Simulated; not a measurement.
# Simulated STM of Cu(110)-(1x2)-H, longbridge site, part 2 of 2

Aim: Tersoff-Hamann images and vacuum spectra of Cu(110)-(1x2)-H, longbridge site.

Plane-wave DFT, PBE, built-in PAW (the session's first sound run).

So far. Step 2 (Relaxing the slab): The work function of the upper face is 4.19 eV.

## Step 3: Images and spectra (continued)

Band density in the ca plane at fractional y = 0.000, with atoms of Cu and H within 0.2 Å of it.

Ten steps, logarithmic in the rise over the least value, from '0' (0 Å⁻³) to '9' (12 Å⁻³), each cell a mean:
```
00000137862003675100488520000000000000000000
00000023431001232000234310000000000000000000
00000001100000000000011100000000000000000000
00000000000000000000000000000000000000000000
00000000000000000000000000000000000000000000
00000000000000000000000000000000000000000000
00000001100000000000011100000000000000000000
00000124431001232000245310000000000000000000
00000137862003675100488520000000000000000000
00000148973003786200488520000000000000000000
00000135652002553100245310000000000000000000
00000012210000111000011100000000000000000000
00000000000000000000000000000000000000000000
00000000000000000000001100000000000000000000
00000000000000000000001100000000000000000000
00000000000000000000000000000000000000000000
00000012210000111000011100000000000000000000
00000135642002453100244310000000000000000000
00000148973003786200488620000000000000000000
```
Columns run along c (16.0 Å, from fractional 0.25 to 0.96 of the cell), rows up along a (7.2 Å). Atoms in or near the plane, at fractional coordinates: Cu at (0.38, 0.00), Cu at (0.38, 0.50), Cu at (0.49, 0.00), Cu at (0.49, 0.50), Cu at (0.60, 0.99), Cu at (0.60, 0.51), H at (0.61, 0.25).

By hand: a state at energy E under a flat barrier decays with κ = 0.512 √(barrier in eV) Å⁻¹. For the window at +0.3 V the mean barrier is 4.19 − (+0.15) = 4.04 eV, so κ = 1.03 Å⁻¹ for states at the zone centre; the fit gives 1.25 Å⁻¹. It is larger, as for states with momentum along the surface, which decay faster.

Over the biases and setpoints the corrugation runs from 0.15 to 0.59 Å.

## Step 4: The same run with other settings

A run with a changed input: it repeats the earlier run that gave the images with kpoints.mp_grid.grid from [8, 24, 1] to [2, 6, 1]; its output block differs too.

input.yaml reads:

```yaml
crystal:
  lattice:
    - [7.22, 0.0, 0.0]
    - [0.0, 2.5526554801, 0.0]
    - [0.0, 0.0, 22.6053109602]
  atoms:
    - { symbol: Cu, position: [0.0, 0.0, 0.3760178312] }
    - { symbol: Cu, position: [0.5, 0.0, 0.3760178312] }
    - { symbol: Cu, position: [0.25, 0.5, 0.4324792416] }
    - { symbol: Cu, position: [0.75, 0.5, 0.4324792416] }
    - { symbol: Cu, position: [0.002196805, 0.0, 0.4881192091] }
    - { symbol: Cu, position: [0.497803195, 0.0, 0.4881192091] }
    - { symbol: Cu, position: [0.25, 0.5, 0.551216927] }
    - { symbol: Cu, position: [0.75, 0.5, 0.5454451712] }
    - { symbol: Cu, position: [-0.0116504888, 0.0, 0.59968739] }
    - { symbol: Cu, position: [0.5116504888, 0.0, 0.59968739] }
    - { symbol: H, position: [0.25, 0.0, 0.6063939277] }
kpoints:
  mp_grid: { grid: [2, 6, 1] }
hamiltonian:
  xc: pbe
scf:
  occupations: { method: fermi_dirac, width: 0.05 }
  convergence: { dr2_threshold: 1.0e-09 }
  n_extra_bands: 23
efield:
  axis: 3
  dipole_correction: true
  ramp_position: 0.97
  ramp_width: 0.06
output:
  band_densities: [{ e_range: [-1.0, 0] }, { e_range: [0, 1.0] }]
  write_potential: true
  write_density: true
  volumetric_format: npy
basis:
  ecutwfc: "600 eV"
```

Command:

```
dft run input.yaml --threads 4 --pin off --max-ram 6144MiB --backend cpu --events-out ev --progress --plain --runs-dir out
```

Elapsed: 7.6 s, on 4 threads of AMD EPYC 9B45 (Zen 5), shared host; peak memory 2.1 GiB; 28 s of CPU time.

```tsv
quantity	this run	earlier run	difference
work function, upper face (eV)	4.092	4.192	-0.100
dipole along the normal (e·Å)	0.001756	0.005471	-0.0037
decay constant at -1 V (Å⁻¹)	1.231	1.230	0.0014
corrugation at -1 V, setpoint from 3 Å (Å)	0.4694	0.5524	-0.083
decay constant at +1 V (Å⁻¹)	0.9787	0.9779	8.2e-4
corrugation at +1 V, setpoint from 3 Å (Å)	0.4339	0.3419	0.092
```

What moves beyond 0.01 in its unit (for the dipole 0.5 % and 5e-5 e·Å, for corrugations under 0.1 Å a tenth of their size): dipole along the normal (-0.00371 e·Å), work function, upper face (-0.1 eV), corrugation at +1 V, setpoint from 3 Å (+0.0921 Å) and corrugation at -1 V, setpoint from 3 Å (-0.083 Å).

The change shows in the results, which are not taken further.

## Step 5: The same run with other settings

An input spoilt on purpose, to show how the run answers: it repeats the earlier run that gave the images with efield.amplitude to 3.0, and scf.max_iter set to 80; its output block differs too.

input.yaml, as its differences from that of step 4:

```diff
@@ -18,3 +18,3 @@
 kpoints:
-  mp_grid: { grid: [2, 6, 1] }
+  mp_grid: { grid: [8, 24, 1] }
 hamiltonian:
@@ -25,2 +25,3 @@
   n_extra_bands: 23
+  max_iter: 80
 efield:
@@ -30,2 +31,3 @@
   ramp_width: 0.06
+  amplitude: 3.0
 output:
```

Elapsed: 1.8 min, on 4 threads; peak memory 5.6 GiB.

```tsv
quantity	this run	earlier run	difference
dipole along the normal (e·Å)	2.512	0.005471	2.5
decay constant at -1 V (Å⁻¹)	2.055	1.230	0.83
corrugation at -1 V, setpoint from 3 Å (Å)	0.2925	0.5524	-0.26
decay constant at +1 V (Å⁻¹)	1.940	0.9779	0.96
corrugation at +1 V, setpoint from 3 Å (Å)	0.3004	0.3419	-0.041
```

The applied field differs between the two, so the dipoles differ in any case.

Besides the dipole, what moves beyond 0.01 in its unit (for the dipole 0.5 % and 5e-5 e·Å, for corrugations under 0.1 Å a tenth of their size): decay constant at +1 V (+0.962 Å⁻¹), decay constant at -1 V (+0.825 Å⁻¹), corrugation at -1 V, setpoint from 3 Å (-0.26 Å) and corrugation at +1 V, setpoint from 3 Å (-0.0414 Å).

In so strong a field the program warns of density in the ramp of the sawtooth; these numbers are not the system's.

## Step 6: Outcome

```json
{"work function": "4.19 eV", "filled states, sample bias -0.3 V, setpoint the mean density at 3 Å": "corrugation 0.55 Å, highest over Cu", "filled states, sample bias -0.3 V, setpoint the mean density at 5 Å": "corrugation 0.49 Å, highest 1.3 Å off the nearest upper atom (Cu)", "filled states, sample bias -1 V, setpoint the mean density at 3 Å": "corrugation 0.55 Å, highest over Cu", "filled states, sample bias -1 V, setpoint the mean density at 5 Å": "corrugation 0.45 Å, highest 1.3 Å off the nearest upper atom (Cu)", "filled states, sample bias -2 V, setpoint the mean density at 3 Å": "corrugation 0.38 Å, highest over Cu", "filled states, sample bias -2 V, setpoint the mean density at 5 Å": "corrugation 0.24 Å, highest 1.3 Å off the nearest upper atom (Cu)", "empty states, sample bias +0.3 V, setpoint the mean density at 3 Å": "corrugation 0.59 Å, highest over Cu", "empty states, sample bias +0.3 V, setpoint the mean density at 5 Å": "corrugation 0.45 Å, highest 1.4 Å off the nearest upper atom (Cu)", "empty states, sample bias +1 V, setpoint the mean density at 3 Å": "corrugation 0.34 Å, highest over Cu", "empty states, sample bias +1 V, setpoint the mean density at 5 Å": "corrugation 0.15 Å, highest 1.4 Å off the nearest upper atom (Cu)", "empty states, sample bias +2 V, setpoint the mean density at 3 Å": "corrugation 0.47 Å, highest over Cu", "empty states, sample bias +2 V, setpoint the mean density at 5 Å": "corrugation 0.16 Å, highest 1.0 Å off the nearest upper atom (Cu)"}
```

What this shows: The bright spots lie over Cu or, by bias and height, over a site between the upper atoms in the filled states and over Cu or, by bias and height, over a site between the upper atoms or, by bias and height, over a point to the side of Cu in the empty states, with corrugations from 0.15 to 0.59 Å. Between 3 and 5 Å the density falls as exp(−2κz) with κ from 0.98 to 1.25 Å⁻¹, so the current drops by a factor of 7.1 to 12 per ångström. The Tersoff-Hamann model takes an s-wave tip and leaves out forces between tip and sample. The in-plane cell was held at the value typed in, not relaxed.

[Logs are printed without paths, hosts, clocks, repeated set-up lines and the standing remarks that a program may print on its own settings, such as how far it seeks lower states.]

[Hosts, paths, dates, database ids (printed as entryN), source tags and the programs' standing remarks are cut or masked in the printed files.]
